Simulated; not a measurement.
## Random zinc-blende (Al, Ga, In)P solid solution (64 atoms): where an added charge goes

Aim: add and remove one electron in random zinc-blende (Al, Ga, In)P solid solution (64 atoms), with atoms held and relaxed, and read trapping energy and localisation.

Program: an electronic-structure code. Level of theory: Kohn-Sham DFT, LDA, PAW (set soft_1), plane waves. Results are calculated unless marked as measured.

## 1. The structure

The cell holds 64 atoms: 14 Ga, 32 P, 8 In and 10 Al. Its edges and angles: a = 11.130 Å, b = 11.130 Å, c = 11.130 Å, α = 90.0°, β = 90.0°, γ = 90.0°. It derives from AlP and InP and GaP. Zinc-blende lattice (a = 5.565 Å, the mean of the end members), 2 x 2 x 2 cells, metal sites filled at random with 10 Al, 14 Ga, 8 In; not relaxed, displaced by a Gaussian of 0.02 Å.

Limits known from the start: Sampling is at Γ alone, for a cell whose shortest periodic width is 11 Å.

## 2. Single point at the start

The forces at the start show how far the geometry lies from a minimum of this functional.

input.yaml reads:

```yaml
crystal:
  lattice:
    - [11.13, 0.0, 0.0]
    - [0.0, 11.13, 0.0]
    - [0.0, 0.0, 11.13]
  atoms:
    - { symbol: Ga, position: [0.00018, 0.00069, 0.99895] }
    - { symbol: P, position: [0.12215, 0.12279, 0.12508] }
    - { symbol: In, position: [0.0001, 0.24797, 0.25393] }
    - { symbol: P, position: [0.12325, 0.37335, 0.37506] }
    - { symbol: Al, position: [0.25216, 0.99936, 0.24704] }
    - { symbol: P, position: [0.37687, 0.12648, 0.37812] }
    - { symbol: In, position: [0.25168, 0.24664, 0.00281] }
    - { symbol: P, position: [0.37565, 0.37524, 0.12494] }
    - { symbol: Ga, position: [0.99737, 0.00059, 0.49743] }
    - { symbol: P, position: [0.1258, 0.12799, 0.62416] }
    - { symbol: Ga, position: [0.00088, 0.24919, 0.75027] }
    - { symbol: P, position: [0.12511, 0.37452, 0.87211] }
    - { symbol: In, position: [0.25158, 0.00388, 0.7482] }
    - { symbol: P, position: [0.37334, 0.12326, 0.87395] }
    - { symbol: In, position: [0.24824, 0.24844, 0.50123] }
    - { symbol: P, position: [0.3784, 0.37696, 0.62423] }
    - { symbol: Al, position: [0.99732, 0.49764, 0.00344] }
    - { symbol: P, position: [0.12468, 0.62264, 0.12376] }
    - { symbol: Ga, position: [0.99996, 0.74888, 0.249] }
    - { symbol: P, position: [0.12412, 0.8775, 0.37521] }
    - { symbol: Ga, position: [0.2508, 0.50048, 0.24893] }
    - { symbol: P, position: [0.37306, 0.62308, 0.37284] }
    - { symbol: In, position: [0.24961, 0.75042, 0.00017] }
    - { symbol: P, position: [0.37531, 0.87378, 0.12055] }
    - { symbol: Al, position: [0.0001, 0.49895, 0.49733] }
    - { symbol: P, position: [0.12333, 0.62682, 0.62374] }
    - { symbol: Ga, position: [0.99899, 0.75161, 0.75212] }
    - { symbol: P, position: [0.12748, 0.87664, 0.87411] }
    - { symbol: In, position: [0.25179, 0.50118, 0.74957] }
    - { symbol: P, position: [0.37494, 0.62245, 0.87771] }
    - { symbol: Ga, position: [0.24814, 0.74798, 0.49914] }
    - { symbol: P, position: [0.37545, 0.87818, 0.62304] }
    - { symbol: Ga, position: [0.49736, 0.99781, 0.99862] }
    - { symbol: P, position: [0.62584, 0.12329, 0.12723] }
    - { symbol: Ga, position: [0.49629, 0.24877, 0.25344] }
    - { symbol: P, position: [0.62316, 0.37244, 0.37338] }
    - { symbol: Ga, position: [0.7499, 0.99847, 0.25021] }
    - { symbol: P, position: [0.87208, 0.12373, 0.3764] }
    - { symbol: Ga, position: [0.75112, 0.25007, 0.99991] }
    - { symbol: P, position: [0.87571, 0.37625, 0.12934] }
    - { symbol: Al, position: [0.49948, 0.9989, 0.49679] }
    - { symbol: P, position: [0.62112, 0.12832, 0.62311] }
    - { symbol: Al, position: [0.50162, 0.24818, 0.74786] }
    - { symbol: P, position: [0.62484, 0.37418, 0.87642] }
    - { symbol: Al, position: [0.75101, 0.99978, 0.74796] }
    - { symbol: P, position: [0.87462, 0.12267, 0.87816] }
    - { symbol: Al, position: [0.75005, 0.2508, 0.50144] }
    - { symbol: P, position: [0.87468, 0.37138, 0.62705] }
    - { symbol: Al, position: [0.5005, 0.5011, 0.00039] }
    - { symbol: P, position: [0.62615, 0.62478, 0.12674] }
    - { symbol: In, position: [0.49878, 0.74914, 0.25437] }
    - { symbol: P, position: [0.62623, 0.87486, 0.37686] }
    - { symbol: Ga, position: [0.74922, 0.49904, 0.24946] }
    - { symbol: P, position: [0.87422, 0.62298, 0.37887] }
    - { symbol: Ga, position: [0.75116, 0.75098, 0.00194] }
    - { symbol: P, position: [0.87587, 0.8739, 0.12858] }
    - { symbol: Ga, position: [0.49644, 0.5021, 0.50092] }
    - { symbol: P, position: [0.62161, 0.6271, 0.626] }
    - { symbol: Al, position: [0.50004, 0.75033, 0.74931] }
    - { symbol: P, position: [0.62577, 0.87516, 0.87624] }
    - { symbol: Al, position: [0.75291, 0.49958, 0.75168] }
    - { symbol: P, position: [0.87218, 0.62662, 0.87575] }
    - { symbol: In, position: [0.75005, 0.75112, 0.49944] }
    - { symbol: P, position: [0.87501, 0.87572, 0.62619] }
kpoints:
  mp_grid: { grid: [1, 1, 1] }
hamiltonian:
  xc: lda
  pseudopotentials: { kind: paw, paw: { folder: soft_1 }, xc_functional: pbe }
scf:
  occupations: { method: fermi_dirac, width: 0.05 }
output:
  forces: true
```

Started as:

```bash
dft run input.yaml --threads 4 --pin off --max-ram 8192MiB --backend cpu --events-out ev --progress --plain --runs-dir out
```

Numbers of over 12 decimals in the logs are rounded to 6 here.

The program printed:

```text
[...]
Pseudopotentials: kind: paw
Pseudopotential: Ga, paw, valence charge 13, recommended cutoff 420 eV (normal), soft_1/Ga.paw
Pseudopotential: P, paw, valence charge 5, recommended cutoff 420 eV (normal), soft_1/P.paw
Pseudopotential: In, paw, valence charge 13, recommended cutoff 420 eV (normal), soft_1/In.paw
Pseudopotential: Al, paw, valence charge 3, recommended cutoff 420 eV (normal), soft_1/Al.paw
[... 3 lines on functional and potentials left out ...]
Crystal: 64 atoms, lattice volume = 1378.750 Å³
Basis set: ecut = 420 eV, 26961 PW (Γ)
Bands: 302, of which v1, the nominal top of the filled ones, is band 238 counted from 1 (237 counted from 0)
Symmetry: 1 space group operations
Space group: P1 (ITA 1), of the structure as read, at distance tolerance 1.1e-4 Å
k-points: 1
[... 13 lines on functional and potentials left out ...]
Initial density: superposition of atomic densities (chi_scale 0.1, normalization cell, long waves kept (reshape's long-wave potential 0.05 eV rms))
Initial wavefunctions: pseudopotential atomic-orbital guess
[...]
SCF iter   1: F=—  HF=-123942.803035 eV  |F-HF|=—  |Δ(HF+E_count)|=         —  Δρ=4.30e-2  dr2=2.84e1  ethr=3.10e-3  ⟨swp⟩=9.0  Hψ=1554  notcnv=0  defer=9
preconditioner: auto → Resta (q_TF=auto, 2.285 Å⁻¹)  ε∞=3.9  [insulator: Δε(μ)=1.754 eV  Ē_g=12.777 eV  σ=0.050 eV  W_gap=1.00  n_scr=256 (ndim 8)  ℏωp=21.8 eV  f_vac=0.000  D(μ)=0.00/eV (n_scr^D=0)  ε∞_Penn≈3.9]
SCF iter   2: F=—  HF=-123935.500726 eV  |F-HF|=—  |Δ(HF+E_count)|=    7.30e0  Δρ=2.33e-2  dr2=6.78e0  ethr=3.10e-3  ⟨swp⟩=2.0  Hψ=461  notcnv=0  defer=47
SCF iter   3: F=—  HF=-123933.759366 eV  |F-HF|=—  |Δ(HF+E_count)|=    1.74e0  Δρ=4.77e-3  dr2=3.68e-1  ethr=1.42e-3  ⟨swp⟩=2.0  Hψ=426  notcnv=0  defer=47
SCF iter   4: F=—  HF=-123933.587317 eV  |F-HF|=—  |Δ(HF+E_count)|=   1.72e-1  Δρ=2.18e-3  dr2=7.28e-2  ethr=7.73e-5  ⟨swp⟩=3.0  Hψ=527  notcnv=0  defer=47
SCF iter   5: F=—  HF=-123933.552396 eV  |F-HF|=—  |Δ(HF+E_count)|=   3.49e-2  Δρ=7.80e-4  dr2=8.52e-3  ethr=1.53e-5  ⟨swp⟩=2.0  Hψ=497  notcnv=0  defer=21
automatic band count: iteration 5 solves 276 bands in place of 302: the levels show a gap, and the empty bands left out lie too high to hold charge; the band table lists the bands solved (type scf.n_extra_bands for more)
SCF iter   6: F=—  HF=-123933.555782 eV  |F-HF|=—  |Δ(HF+E_count)|=   3.39e-3  Δρ=2.39e-4  dr2=8.26e-4  ethr=1.79e-6  ⟨swp⟩=2.0  Hψ=416  notcnv=0  defer=21
SCF iter   7: F=—  HF=-123933.555664 eV  |F-HF|=—  |Δ(HF+E_count)|=   1.18e-4  Δρ=3.64e-5  dr2=1.63e-5  ethr=1.73e-7  ⟨swp⟩=2.0  Hψ=425  notcnv=0  defer=21
SCF iter   8: F=—  HF=-123933.554937 eV  |F-HF|=—  |Δ(HF+E_count)|=   7.27e-4  Δρ=1.50e-5  dr2=4.19e-6  ethr=3.43e-9  ⟨swp⟩=3.0  Hψ=539  notcnv=0  defer=21
SCF iter   9: F=—  HF=-123933.554937 eV  |F-HF|=—  |Δ(HF+E_count)|=   6.64e-7  Δρ=7.78e-6  dr2=7.46e-7  ethr=8.80e-10  ⟨swp⟩=2.0  Hψ=493  notcnv=0  defer=21
SCF iter  10: F=—  HF=-123933.554937 eV  |F-HF|=—  |Δ(HF+E_count)|=   3.20e-7  Δρ=2.49e-6  dr2=1.57e-7  ethr=1.57e-10  ⟨swp⟩=2.0  Hψ=493  notcnv=0  defer=21
SCF iter  11: F=-123933.554937 eV  HF=-123933.554937 eV  |F-HF|=1.54e-9  |Δ(HF+E_count)|=   4.63e-8  Δρ=6.06e-7  dr2=7.65e-9  ethr=2.10e-11  ⟨swp⟩=5.0  Hψ=987  notcnv=0
SCF 1 converged in 11 iterations: F = -123933.554937 eV  dr2 = 7.65e-9
[...]
SCF converged after 11 iterations
Free energy (F): -123933.554937 eV
Harris-Foulkes:  -123933.554937 eV  (|F-HF|=1.54e-9)
Internal energy: -123933.554930 eV  (E = F + TS)
E sigma→0 (E₀):  -123933.554934 eV
Entropy (-TS):   -0.000007 eV (-0.000 meV/atom)
Fermi energy:    7.004143 eV
--- Per-component energies (eV) ---
[...]
Σ components = -123933.554937   (vs F -123933.554937, Δ=0.00e0)
--- Forces (eV/Å), atoms counted from 1 ---
  atom   1  Ga    -0.01695605    -0.34205512     0.13629336
  atom   2  P      0.17390144    -1.55861269     0.06615366
  atom   3  In    -0.25362063    -0.14311565    -0.34071667
  atom   4  P      0.50114862     1.99493875     0.05330036
[...]
atom  64  P      0.97258575     0.82245305     0.68351068
  max |Σ_I F_I| component: 4.45e-5 eV/Å
```

The job ended after 9 s (4 threads of AMD EPYC 9R45 (Zen 5), shared host; peak memory 1.5 GiB; 15 s of CPU time).

The r.m.s. force at the start is 0.61 eV/Å.

## 3. Relaxation

With the cell held, the atoms are moved downhill towards a nearby minimum.

input.yaml reads:

```yaml
crystal:
  lattice:
    - [11.13, 0.0, 0.0]
    - [0.0, 11.13, 0.0]
    - [0.0, 0.0, 11.13]
  atoms:
    [... the 64 atom lines of step 2 ...]
kpoints:
  mp_grid: { grid: [1, 1, 1] }
hamiltonian:
  xc: lda
  pseudopotentials: { kind: paw, paw: { folder: soft_1 }, xc_functional: pbe }
scf:
  occupations: { method: fermi_dirac, width: 0.05 }
output:
  forces: true
relax:
  f_tol: 0.05
  max_steps: 120
```

The program printed:

```text
[...]
Crystal: 64 atoms, lattice volume = 1378.750 Å³
Basis set: ecut = 420 eV, 26961 PW (Γ)
Bands: 302, of which v1, the nominal top of the filled ones, is band 238 counted from 1 (237 counted from 0)
Symmetry: 1 space group operations
[...]
k-points: 1
[...]
SCF iter   1: F=—  HF=-123942.803035 eV  |F-HF|=—  |Δ(HF+E_count)|=         —  Δρ=4.30e-2  dr2=2.84e1  ethr=3.10e-3  ⟨swp⟩=9.0  Hψ=1554  notcnv=0  defer=9
[...]
SCF iter   7: F=-123933.554931 eV  HF=-123933.554925 eV  |F-HF|=5.36e-6  |Δ(HF+E_count)|=   7.66e-5  Δρ=3.71e-5  dr2=1.57e-5  ethr=1.31e-8  ⟨swp⟩=4.0  Hψ=1238  notcnv=0
SCF 1 converged in 7 iterations: F = -123933.554931 eV  dr2 = 1.57e-5
[...]
relax step   1: F+E_penalty+E_count = -123933.55493069 eV  Δ(F+E_penalty+E_count) = +0.000e0 eV  max|allowed force component| = 2.307e0 eV/Å  Δτ_max = 0.0000 Å  (7 SCF iters, dr2 threshold 6.25e-5 eV, accepted)
[...]
relax step   2: F+E_penalty+E_count = -123936.35690470 eV  Δ(F+E_penalty+E_count) = -2.802e0 eV  max|allowed force component| = 2.921e-1 eV/Å  Δτ_max = 0.1928 Å  (6 SCF iters, dr2 threshold 1.00e-4 eV, accepted)
[...]
relax step   3: F+E_penalty+E_count = -123936.43898123 eV  Δ(F+E_penalty+E_count) = -8.208e-2 eV  max|allowed force component| = 6.865e-2 eV/Å  Δτ_max = 0.0368 Å  (6 SCF iters, dr2 threshold 5.33e-6 eV, accepted)
[...]
relax step   4: F+E_penalty+E_count = -123936.44366053 eV  Δ(F+E_penalty+E_count) = -4.679e-3 eV  max|allowed force component| = 6.748e-3 eV/Å  Δτ_max = 0.0131 Å  (6 SCF iters, accepted)
SCF converged after 6 iterations
Free energy (F): -123936.443661 eV
[...]
Internal energy: -123936.443654 eV  (E = F + TS)
E sigma→0 (E₀):  -123936.443657 eV
Entropy (-TS):   -0.000006 eV (-0.000 meV/atom)
Fermi energy:    6.973162 eV
[...]
--- Forces (eV/Å), atoms counted from 1 ---
  atom   1  Ga     0.00090401     0.00007863    -0.00059485
  atom   2  P      0.00037063    -0.00001565    -0.00122494
  atom   3  In     0.00387374    -0.00089910    -0.00177187
  atom   4  P     -0.00349747    -0.00126546     0.00324519
  atom   5  Al     0.00154857     0.00013112     0.00196016
  atom   6  P     -0.00063236    -0.00127016    -0.00169650
  atom   7  In     0.00101761    -0.00222192    -0.00103184
  atom   8  P     -0.00084287    -0.00031469     0.00081865
  atom   9  Ga     0.00051303     0.00061985     0.00418869
  atom  10  P     -0.00094084    -0.00076960    -0.00048931
  atom  11  Ga     0.00382635     0.00138780     0.00069186
  atom  12  P     -0.00209332    -0.00105874    -0.00111411
  atom  13  In    -0.00069495     0.00061697     0.00102453
  atom  14  P      0.00195488    -0.00031761     0.00288666
[...]
atom  63  In     0.00119180    -0.00318872     0.00185018
  atom  64  P     -0.00481642    -0.00129048    -0.00304902
  max |Σ_I F_I| component: 8.75e-5 eV/Å
--- Relaxed structure (4 steps of the walk, 4 accepted, 0 SCFs on fresh bases) ---
  F+E_penalty+E_count = -123936.44366053 eV   max|allowed force component| = 6.748e-3 eV/Å
  atoms:
    - { symbol: Ga, position: [-0.00730372, -0.00276847, 1.000595] }
    - { symbol: P, position: [0.122009, 0.110312, 0.125116] }
    - { symbol: In, position: [-0.00433148, 0.249610, 0.250458] }
    - { symbol: P, position: [0.124274, 0.386861, 0.375941] }
[...]
- { symbol: P, position: [0.879126, 0.881559, 0.632963] }
```

Wall time 9.8 s (4 threads); peak memory 1.5 GiB; 35 s of CPU time.

The relaxation converged after 4 steps, 2.89 eV below its start, with a largest force component of 0.0067 eV/Å.

(Part 1 of 4 ends here.)

[Logs are printed without paths, hosts, clocks, repeated set-up lines and the standing remarks that a program may print on its own settings, such as how far it seeks lower states.]

[Hosts, paths, dates, database ids (printed as entryN), source tags and the programs' standing remarks are cut or masked in the printed files.]
